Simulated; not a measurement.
## Li6BiSb (built on the sites of a database entry of Li3Sb): relaxing the cell for a phonon run

Task: relax Li6BiSb (built on the sites of a database entry of Li3Sb) tightly.

Main program and level: unnamed code; DFT PBEsol, scalar-relativistic, plane waves, norm-conserving pseudopotentials.

The structure was built from a prototype and need not be the compound's stable phase.

### 1. Set-up

The structure is hexagonal, space group P-6m2 (No. 187). The conventional cell has a = 4.739 Å, b = 4.739 Å, c = 8.377 Å, α = 90.00°, β = 90.00°, γ = 120.00°. Nearest to Li lie 3 Sb at 2.74 Å and 6 Li at 3.07 Å. Li has 3 Bi at 2.74 Å and 6 Li at 3.07 Å nearest. Nearest to Li lie 1 Sb at 2.79 Å and 7 Li at 2.80 to 3.07 Å and 3 Bi at 3.07 Å. Nearest to Li lie 1 Bi at 2.79 Å and 7 Li at 2.80 to 3.07 Å and 3 Sb at 3.07 Å. Sb has 11 Li at 2.74 to 3.07 Å nearest. Nearest to Bi lie 11 Li at 2.74 to 3.07 Å. Farther neighbours are not listed.

As a file:

```cif
data_structure
_symmetry_space_group_name_H-M 'P-6m2'
_symmetry_Int_Tables_number 187
_cell_length_a 4.7394
_cell_length_b 4.7394
_cell_length_c 8.3769
_cell_angle_alpha 90.000
_cell_angle_beta 90.000
_cell_angle_gamma 120.000
_cell_volume 162.95
loop_
_atom_site_label
_atom_site_type_symbol
_atom_site_symmetry_multiplicity
_atom_site_Wyckoff_symbol
_atom_site_fract_x
_atom_site_fract_y
_atom_site_fract_z
_atom_site_occupancy
Li1 Li 1 e 0.66667 0.33333 0.00000 1
Li2 Li 1 f 0.66667 0.33333 0.50000 1
Li3 Li 2 g 0.00000 0.00000 0.33300 1
Li4 Li 2 h 0.33333 0.66667 0.83300 1
Sb1 Sb 1 a 0.00000 0.00000 0.00000 1
Bi1 Bi 1 d 0.33333 0.66667 0.50000 1
```

### 2. Probe on a coarse mesh

A quick single point on a coarse mesh tells whether the cell has a gap and how far it is from rest, which sets the k mesh and smearing that follow.

The input, input.yaml:

```yaml
crystal:
  lattice:
    - [4.7394, 0.0, 0.0]
    - [-2.3697, 4.10444, 0.0]
    - [0.0, 0.0, 8.37687]
  atoms:
    - { symbol: Li, position: [0.0, 0.0, 0.25] }
    - { symbol: Li, position: [0.0, 0.0, 0.75] }
    - { symbol: Li, position: [0.3333333333, 0.6666666667, 0.583] }
    - { symbol: Li, position: [0.6666666667, 0.3333333333, 0.083] }
    - { symbol: Li, position: [0.3333333333, 0.6666666667, 0.917] }
    - { symbol: Li, position: [0.6666666667, 0.3333333333, 0.417] }
    - { symbol: Sb, position: [0.3333333333, 0.6666666667, 0.25] }
    - { symbol: Bi, position: [0.6666666667, 0.3333333333, 0.75] }
kpoints:
  mp_grid: { grid: [6, 6, 2] }
hamiltonian:
  xc: pbesol
  pseudopotentials: { kind: nc }
scf:
  occupations: { method: gaussian, width: 0.1 }
output:
  forces: true
  stress: true
  eigenvalues: true
```

Command:

```bash
> dft run input.yaml --threads 8 --pin off --max-ram 14336MiB --backend cpu --events-out ev --progress --plain --runs-dir out
```

Numbers of over 12 decimals in the logs are rounded to 6 here.

The program printed:

```text
Engine: dft, x86_64-unknown-linux-gnu
Pseudopotentials: kind: nc
Pseudopotential: Li, nc, valence charge 3, recommended cutoff 1006.821291 eV (normal), Li.nc.paw (PseudoDojo's, or run here from an input of PseudoDojo's: the run reads no file of this project's for it)
[...]
k-point 0: bands = [... 20 lower, 4.1507, 4.1507, 4.6382, 4.6382, 5.8571, 7.2927, 7.4602, 7.6883, ... 3 higher]
  k-point 1: bands = [... 20 lower, 4.3152, 4.3152, 4.4633, 4.4633, 6.7471, 7.1712, 7.5417, 7.5417, ... 3 higher]
  k-point 2: bands = [... 20 lower, 3.5879, 3.6759, 4.0089, 4.4121, 6.4410, 7.2428, 7.7248, 7.8624, ... 3 higher]
  k-point 13: bands = [... 20 lower, 2.2109, 2.2302, 3.3449, 3.4003, 6.6758, 6.6961, 7.2311, 7.4511, ... 3 higher]
[key lines of the parts left out:]
SCF converged after 8 iterations
Free energy (F): -5865.194471 eV
Fermi energy:    4.817566 eV
P = ⅓ Tr σ = -0.5605 GPa (-5.605 kbar)
```

Elapsed: 3.3 s, on 8 threads of Intel Xeon Platinum 8375C at 2.90GHz (Ice Lake), shared host; peak memory 1.3 GiB.

A gap read on the k-mesh alone can miss the band edges.

This step gave:

- pressure: -0.5605 GPa
- volume per atom: 20.37 Å³
- gap on the k-mesh: 0.3588 eV
- direct gap on mesh: 1.219 eV

The coarse mesh shows a gap of 0.36 eV and a pressure of -0.6 GPa.

### 3. Bringing the structure to rest

Harmonic phonons are second derivatives at a point where the forces vanish, and they are wanted at zero stress, so atoms and cell are relaxed first.

input.yaml: that of step 2 with these lines changed.

```diff
@@ -15,3 +15,3 @@
 kpoints:
-  mp_grid: { grid: [6, 6, 2] }
+  mp_grid: { grid: [9, 9, 4] }
 hamiltonian:
@@ -20,3 +20,3 @@
 scf:
-  occupations: { method: gaussian, width: 0.1 }
+  occupations: { method: gaussian, width: 0.02 }
 output:
@@ -25 +25,10 @@
   eigenvalues: true
+  write_density: true
+  write_potential: true
+  elf: true
+  volumetric_format: npy
+relax:
+  adjacent_minimum: "off"
+  f_tol: 0.005
+  max_steps: 80
+  cell: { stress_tol: 0.05 }
```

The program printed:

```text
[...]
Crystal: 8 atoms, lattice volume = 162.952 Å³
Basis set: ecut = 1088.45545 eV, 13275 PW (Γ), exchange–correlation on 108×108×192 points (8 copies of the dense FFT grid, shifted against one another)
Bands: 32, of which v1, the nominal top of the filled ones, is band 24 counted from 1 (23 counted from 0)
Symmetry: 12 space group operations
[...]
k-points: 36 of 324 (time reversal used)
[...]
SCF iter   1: F=—  HF=-5865.799986 eV  |F-HF|=—  |Δ(HF+E_count)|=         —  Δρ=2.79e-2  dr2=1.42e0  ethr=3.10e-3  ⟨swp⟩=8.7  Hψ=5945  notcnv=0  defer=1
[...]
SCF iter   8: F=-5865.207361 eV  HF=-5865.207361 eV  |F-HF|=5.72e-9  |Δ(HF+E_count)|=   6.58e-9  Δρ=2.89e-6  dr2=8.66e-9  ethr=2.08e-10  ⟨swp⟩=17.6  Hψ=9725  notcnv=0
SCF 1 converged in 8 iterations: F = -5865.207361 eV  dr2 = 8.66e-9
relax step   1: F+E_penalty+E_count = -5865.20736111 eV  Δ(F+E_penalty+E_count) = +0.000e0 eV  max|allowed force component| = 2.377e-1 eV/Å  Δτ_max = 0.0000 Å  P = -0.580 GPa  Ω = 162.952 Å³  (8 SCF iters, dr2 threshold 1.00e-7 eV, accepted)
Crystal: 8 atoms, lattice volume = 158.554 Å³
Basis set: ecut = 1088.45545 eV, 12945 PW (Γ), exchange–correlation on 108×108×192 points (8 copies of the dense FFT grid, shifted against one another)
[...]
iter 1 solved again at ethr=5.66e-5 eV; its pass at ethr=3.10e-3 eV (dr2=2.72e-2 eV) is discarded
[...]
SCF iter   5: F=-5865.213091 eV  HF=-5865.213091 eV  |F-HF|=2.73e-8  |Δ(HF+E_count)|=   3.85e-6  Δρ=1.36e-5  dr2=5.56e-7  ethr=1.67e-9  ⟨swp⟩=12.6  Hψ=10778  notcnv=0
SCF 2 converged in 5 iterations: F = -5865.213091 eV  dr2 = 5.56e-7
relax step   2: F+E_penalty+E_count = -5865.21309137 eV  Δ(F+E_penalty+E_count) = -5.730e-3 eV  max|allowed force component| = 2.807e-1 eV/Å  Δτ_max = 0.1246 Å  P = +0.120 GPa  Ω = 158.554 Å³  energy of the carried Pulay correction = +5.799e-4 eV  (5 SCF iters, dr2 threshold 8.00e-7 eV, accepted)
Crystal: 8 atoms, lattice volume = 159.241 Å³
Basis set: ecut = 1088.45545 eV, 12969 PW (Γ), exchange–correlation on 108×108×192 points (8 copies of the dense FFT grid, shifted against one another)
[...]
SCF iter   5: F=-5865.231043 eV  HF=-5865.231043 eV  |F-HF|=5.21e-9  |Δ(HF+E_count)|=   4.05e-8  Δρ=4.09e-6  dr2=1.93e-8  ethr=1.32e-9  ⟨swp⟩=8.0  Hψ=7607  notcnv=0
SCF 3 converged in 5 iterations: F = -5865.231043 eV  dr2 = 1.93e-8
relax step   3: F+E_penalty+E_count = -5865.23104282 eV  Δ(F+E_penalty+E_count) = -1.795e-2 eV  max|allowed force component| = 1.377e-2 eV/Å  Δτ_max = 0.0661 Å  P = +0.001 GPa  Ω = 159.241 Å³  energy of the carried Pulay correction = +4.882e-4 eV  (5 SCF iters, dr2 threshold 8.00e-7 eV, accepted)
[...]
relax step   4: F+E_penalty+E_count = -5865.23114847 eV  Δ(F+E_penalty+E_count) = -1.057e-4 eV  max|allowed force component| = 1.250e-3 eV/Å  Δτ_max = 0.0035 Å  P = -0.002 GPa  Ω = 159.243 Å³  energy of the carried Pulay correction = +4.879e-4 eV  (4 SCF iters, dr2 threshold 1.18e-8 eV, accepted)
Basis set: ecut = 1088.45545 eV, 12993 PW (Γ), exchange–correlation on 108×108×180 points (8 copies of the dense FFT grid, shifted against one another)
[...]
SCF iter   4: F=-5865.230767 eV  HF=-5865.230767 eV  |F-HF|=3.64e-12  |Δ(HF+E_count)|=  6.55e-11  Δρ=1.33e-7  dr2=2.20e-11  ethr=1.00e-12  ⟨swp⟩=9.5  Hψ=6714  notcnv=0
SCF 5 converged in 4 iterations: F = -5865.230767 eV  dr2 = 2.20e-11
relax step   5: F+E_penalty+E_count = -5865.23076696 eV  Δ(F+E_penalty+E_count) = +3.815e-4 eV  max|allowed force component| = 1.251e-3 eV/Å  Δτ_max = 0.0000 Å  P = -0.010 GPa  Ω = 159.243 Å³  stress off target by 9.91e-3 GPa  SCF on the basis re-selected at this cell (its energy is not comparable with the rows above)  (4 SCF iters)
basis re-selected at this cell: Δ(F+E_penalty+E_count) = +3.815e-4 eV, ΔP = -0.008 GPa vs the last step (what re-selecting the basis moved, of the pressure what is left beyond the Pulay correction that the steps carried, after the strain that the cell walked since its last selection, with what the two solves' SCF thresholds leave and, on support functions, any second-order correction that the steps lacked; it is no measure of the basis error at this ecutwfc). The dense FFT grid was sized anew with the basis: this SCF ran on 54×54×90 points, the steps before it on 54×54×96, so part of this shift can come from that change (see relax.cell in the input reference). [rest of the remark cut]
SCF converged after 4 iterations
Free energy (F): -5865.230767 eV
[...]
Internal energy: -5865.230767 eV  (E = F + TS)
E sigma→0 (E₀):  -5865.230767 eV
Fermi energy:    5.008324 eV
[...]
--- Forces (eV/Å), atoms counted from 1 ---
  atom   1  Li    -0.00000000     0.00000000    -0.00000000
  atom   2  Li     0.00000000    -0.00000000     0.00000000
  atom   3  Li    -0.00000000     0.00000000     0.00125138
  atom   4  Li     0.00000000     0.00000000     0.00086666
  atom   5  Li    -0.00000000     0.00000000    -0.00125138
  atom   6  Li     0.00000000     0.00000000    -0.00086666
  atom   7  Sb    -0.00000000     0.00000000    -0.00000000
  atom   8  Bi     0.00000000     0.00000000    -0.00000000
  max |Σ_I F_I| component: 3.30e-17 eV/Å
--- Stress (GPa, compression-positive) ---
       -0.009911      -0.000000      -0.000000
       -0.000000      -0.009911       0.000000
       -0.000000       0.000000      -0.008979
  P = ⅓ Tr σ = -0.0096 GPa (-0.096 kbar)
--- Band table (eV; the first three rows and the last of 36) ---
  k-point 0: bands = [... 20 lower, 4.3012, 4.3012, 4.8400, 4.8400, 6.1168, 7.5799, 7.5919, 7.7923, ... 4 higher]
  k-point 1: bands = [... 20 lower, 4.3533, 4.3533, 4.7835, 4.7835, 6.7661, 7.5191, 7.6935, 7.6935, ... 4 higher]
  k-point 2: bands = [... 20 lower, 4.4265, 4.4265, 4.7053, 4.7053, 7.0851, 7.4354, 7.6409, 7.6409, ... 4 higher]
  k-point 35: bands = [... 20 lower, 2.2856, 2.3849, 3.4763, 3.5962, 6.8508, 6.8707, 7.4291, 7.7255, ... 4 higher]
--- Relaxed structure (4 steps of the walk, 4 accepted, 1 SCFs on fresh bases) ---
  F+E_penalty+E_count = -5865.23076696 eV   max|allowed force component| = 1.251e-3 eV/Å   (the final SCF, on the basis selected at the relaxed cell)
  cell:  # Å, volume = 159.2432 Å³
    - [4.693301, 0.0, 0.0]
    - [-2.346650, 4.064518, 0.0]
    - [0.0, 0.0, 8.347827]
  atoms:
    - { symbol: Li, position: [0, 0, 0.250000] }
    - { symbol: Li, position: [0, 0, 0.75] }
    - { symbol: Li, position: [0.333333, 0.666667, 0.584727] }
    - { symbol: Li, position: [0.666667, 0.333333, 0.090307] }
    - { symbol: Li, position: [0.333333, 0.666667, 0.915273] }
    - { symbol: Li, position: [0.666667, 0.333333, 0.409693] }
    - { symbol: Sb, position: [0.333333, 0.666667, 0.250000] }
    - { symbol: Bi, position: [0.666667, 0.333333, 0.75] }
```

It took 32 s on 8 threads; peak memory 1.6 GiB; 4.2 min of CPU time.

Relaxation path:

| step | energy less that of the first step (eV) | largest force component (eV/Å) | pressure (GPa) | volume (Å³) |
| --- | --- | --- | --- | --- |
| 1 | 0.0000 | 0.2377 | -0.58 | 162.95 |
| 2 | -0.0057 | 0.2807 | 0.12 | 158.55 |
| 3 | -0.0237 | 0.0138 | 0.00 | 159.24 |
| 4 | -0.0238 | 0.0013 | 0.00 | 159.24 |
| 5* | -0.0234 | 0.0013 | -0.01 | 159.24 |

Relaxation steps marked * repeat the geometry before them on a plane-wave basis chosen anew for their cell, so energy and pressure can jump there.

Forces are held to the 12 operations that the run works with; a distortion that breaks them can't arise in this run.

| conventional cell, symmetrised | before | after | change |
| --- | --- | --- | --- |
| a (Å) | 4.739 | 4.693 | -1.0 % |
| b (Å) | 4.739 | 4.693 | -1.0 % |
| c (Å) | 8.377 | 8.348 | -0.3 % |
| volume (Å³/atom) | 20.37 | 19.91 | -2.3 % |

The atoms that moved most (Å, as changes of fractional coordinates times the final cell):

| atom | dx | dy | dz | length |
| --- | --- | --- | --- | --- |
| Li4 | 0.000 | 0.000 | 0.061 | 0.061 |
| Li6 | 0.000 | 0.000 | -0.061 | 0.061 |
| Li3 | 0.000 | 0.000 | 0.014 | 0.014 |
| Li5 | 0.000 | 0.000 | -0.014 | 0.014 |

This step gave:

| Quantity | Value |
| --- | --- |
| pressure | -0.009600 GPa |
| gap on the k-mesh | 0.3366 eV |
| volume per atom | 19.91 Å³ |
| direct gap on mesh | 1.277 eV |

Electrostatic potential energy in the ac plane at fractional y = 0.333, with atoms of Li and Bi within 0.2 Å of it. With pseudopotentials it is smooth inside the atoms' cores, unlike the true potential.

Ten even steps from '_' (-46 eV) to '@' (8 eV), each cell a mean:
```
@@@@@@@@@@@@@@@@@@@@@@@@@@@@
@@@@@@@@@@@@@@@@@@@@@@@@@@@@
@@@@@@@@@@@@@@@@%%##%%%%@@@@
@@@@@@@@@@@@@@##==--==**%%@@
@@@@@@@@@@@@##--______::##@@
@@@@@@@@@@@@##..______..**%%
@@@@@@@@@@@@##::______..**@@
@@@@@@@@@@@@%%++::__..==##@@
@@@@@@@@@@@@@@%%##****%%@@@@
@@@@@@@@@@@@@@@@@@%%@@@@@@@@
@@@@@@@@@@@@@@@@@@@@@@@@@@@@
@@@@@@@@@@@@@@@@@@%%%%@@@@@@
@@@@@@@@@@@@@@%%##**##%%@@@@
@@@@@@@@@@@@@@%%++--==##@@@@
@@@@@@@@@@@@@@%%++--++##@@@@
@@@@@@@@@@@@@@%%######%%@@@@
@@@@@@@@@@@@@@@@@@%%@@@@@@@@
@@@@@@@@@@@@@@@@@@@@@@@@@@@@
@@@@@@@@@@@@@@@@@@@@@@@@@@@@
@@@@@@@@@@@@@@@@%%%%%%@@@@@@
@@@@@@@@@@@@@@%%**++**%%@@@@
@@@@@@@@@@@@@@%%++::==##@@@@
@@@@@@@@@@@@@@%%**==++%%@@@@
@@@@@@@@@@@@@@@@%%##%%@@@@@@
```
Columns run along a (4.7 Å; values clipped at the 3rd and 97th percentile), rows up along c (8.3 Å). Atoms in or near the plane, at fractional coordinates: Li at (0.67, 0.09), Li at (0.67, 0.41), Bi at (0.67, 0.75).

ELF in the ac plane at fractional y = 0.333, with atoms of Li and Bi within 0.2 Å of it. It is the smooth field of the valence electrons, not physical close to the nuclei.

Ten even steps from '_' (0.19 × 1e-1) to '@' (9.87 × 1e-1), each cell a mean:
```
....____..::--==------==--::
--..__..::==++**++++++**++==
==::..::==++++++======++++++
++--::::++**++----==----==++
++--::--++++==----::--====++
++--::--++++====::__..==--++
++--::--++++====::__::==--++
++--::--++++==--======--==++
++--..::==++++==------==++**
--......--++++++++++++++++++
::..__....--==++++==++++==--
............::..______..::..
::::::::::..____::**==____..
--======--::____%%@@@@::__::
++******++==..__##@@@@..__--
**######**++--__..==::__::++
##########**==::______..==**
******####**++--..__..::==**
##########**++::______::==**
**######****==__________--++
**********++::__++@@##__..==
==++++++==--__..%%@@@@::__::
::------::..____++@@##..__..
..............____..____....
```
Columns run along a (4.7 Å), rows up along c (8.3 Å). Atoms in or near the plane, at fractional coordinates: Li at (0.67, 0.09), Li at (0.67, 0.41), Bi at (0.67, 0.75).

Valence density in the ac plane at fractional y = 0.333, with atoms of Li and Bi within 0.2 Å of it. It is the smooth field of the valence electrons, not physical close to the nuclei.

Ten steps, logarithmic in the rise over the least value, from '_' (0 e/Å³) to '@' (12 e/Å³), each cell a mean:
```
________________......______
______________............__
__________....::------::....
__________..::--++**++==::..
..______..::--++##%%%%**--::
..______..::--**##++####==::
..______..::--**%%##%%##==::
..______....::==**####++--::
__________....::--====--::..
____________....::::::....__
______________..........____
____________________________
________________--++--______
______________..**@@##::____
______________..**@@##::____
..........______::--::______
............______________..
..::::::....______________..
....::......______________..
............______..________
__......________==##++..____
______________..##@@%%::____
________________++##++..____
________________......______
```
Columns run along a (4.7 Å), rows up along c (8.3 Å). Atoms in or near the plane, at fractional coordinates: Li at (0.67, 0.09), Li at (0.67, 0.41), Bi at (0.67, 0.75).

In this step the volume went from 20.37 to 19.91 Å³/atom.

### 4. Relaxing to small forces for the phonons

Phonons need a cell at rest on their own settings, so the relaxation is repeated with tight tolerances on forces and stress, using the mesh and the filling of the phonon run that follows.

The input, input.yaml:

```yaml
crystal:
  lattice:
    - [4.6933008476, 0.0, 0.0]
    - [-2.3466504238, 4.0645177617, 0.0]
    - [0.0, 0.0, 8.3478274811]
  atoms:
    - { symbol: Li, position: [0.0, 0.0, 0.25] }
    - { symbol: Li, position: [0.0, 0.0, 0.75] }
    - { symbol: Li, position: [0.3333333333, 0.6666666667, 0.5847270056] }
    - { symbol: Li, position: [0.6666666667, 0.3333333333, 0.0903069438] }
    - { symbol: Li, position: [0.3333333333, 0.6666666667, 0.9152729944] }
    - { symbol: Li, position: [0.6666666667, 0.3333333333, 0.4096930562] }
    - { symbol: Sb, position: [0.3333333333, 0.6666666667, 0.25] }
    - { symbol: Bi, position: [0.6666666667, 0.3333333333, 0.75] }
kpoints:
  mp_grid: { grid: [9, 9, 4] }
hamiltonian:
  xc: pbesol
  pseudopotentials: { kind: nc }
scf:
  occupations: { method: fixed }
output:
  forces: true
  stress: true
  eigenvalues: true
relax:
  adjacent_minimum: "off"
  f_tol: 0.001
  max_steps: 60
  cell: { stress_tol: 0.01 }
```

The program printed:

```text
[...]
Crystal: 8 atoms, lattice volume = 159.243 Å³
Basis set: ecut = 1088.45545 eV, 12993 PW (Γ), exchange–correlation on 108×108×180 points (8 copies of the dense FFT grid, shifted against one another)
Bands: 32, of which v1, the nominal top of the filled ones, is band 24 counted from 1 (23 counted from 0)
Symmetry: 12 space group operations
[...]
- [0, 0, 8.346607]
  atoms:
    - { symbol: Li, position: [0, 0, 0.250000] }
    - { symbol: Li, position: [0, 0, 0.750000] }
    - { symbol: Li, position: [0.333333, 0.666667, 0.584799] }
    - { symbol: Li, position: [0.666667, 0.333333, 0.090343] }
    - { symbol: Li, position: [0.333333, 0.666667, 0.915201] }
    - { symbol: Li, position: [0.666667, 0.333333, 0.409657] }
    - { symbol: Sb, position: [0.333333, 0.666667, 0.250000] }
    - { symbol: Bi, position: [0.666667, 0.333333, 0.750000] }
[key lines of the parts left out:]
SCF converged after 4 iterations
Free energy (F): -5865.230770 eV
Fermi energy:    4.843140 eV
P = ⅓ Tr σ = 0.0019 GPa (0.019 kbar)
```

It took 18 s on 8 threads; peak memory 1.6 GiB.

Little changed from the start: no atom moved by 0.005 Å and no cell edge by 0.1 %.

This step gave:

```yaml
pressure: 0.001923 GPa
gap_on_the_k_mesh: 0.3367 eV
volume_per_atom: 19.90 Å³
direct_gap_on_mesh: 1.279 eV
```

The largest force component left is 0.94 meV/Å and the pressure is 0.002 GPa, within the tolerances set. The cell now holds 19.90 Å³/atom.

### 5. What came out

```
space group after relaxation (within 0.01 Å) : P-6m2
lattice constant a                           : 4.693 Å
lattice constant b                           : 4.693 Å
lattice constant c                           : 8.347 Å
volume per atom                              : 19.9 Å³
gap on the k-mesh                            : 0.337 eV
```

What this shows: The largest force component left is 0.94 meV/Å and the pressure is 0.002 GPa, within the tolerances set. The cell now holds 19.90 Å³/atom. The relaxation keeps the symmetry of its start, so it says nothing on stability against lower symmetry. Spin-orbit coupling is left out, which can matter for the heavy elements here. The starting cell was built on a prototype and not taken from a measurement, so the phase need not exist.

[Logs are printed without paths, hosts, clocks, repeated set-up lines and the standing remarks that a program may print on its own settings, such as how far it seeks lower states.]

[Hosts, paths, dates, database ids (printed as entryN), source tags and the programs' standing remarks are cut or masked in the printed files.]
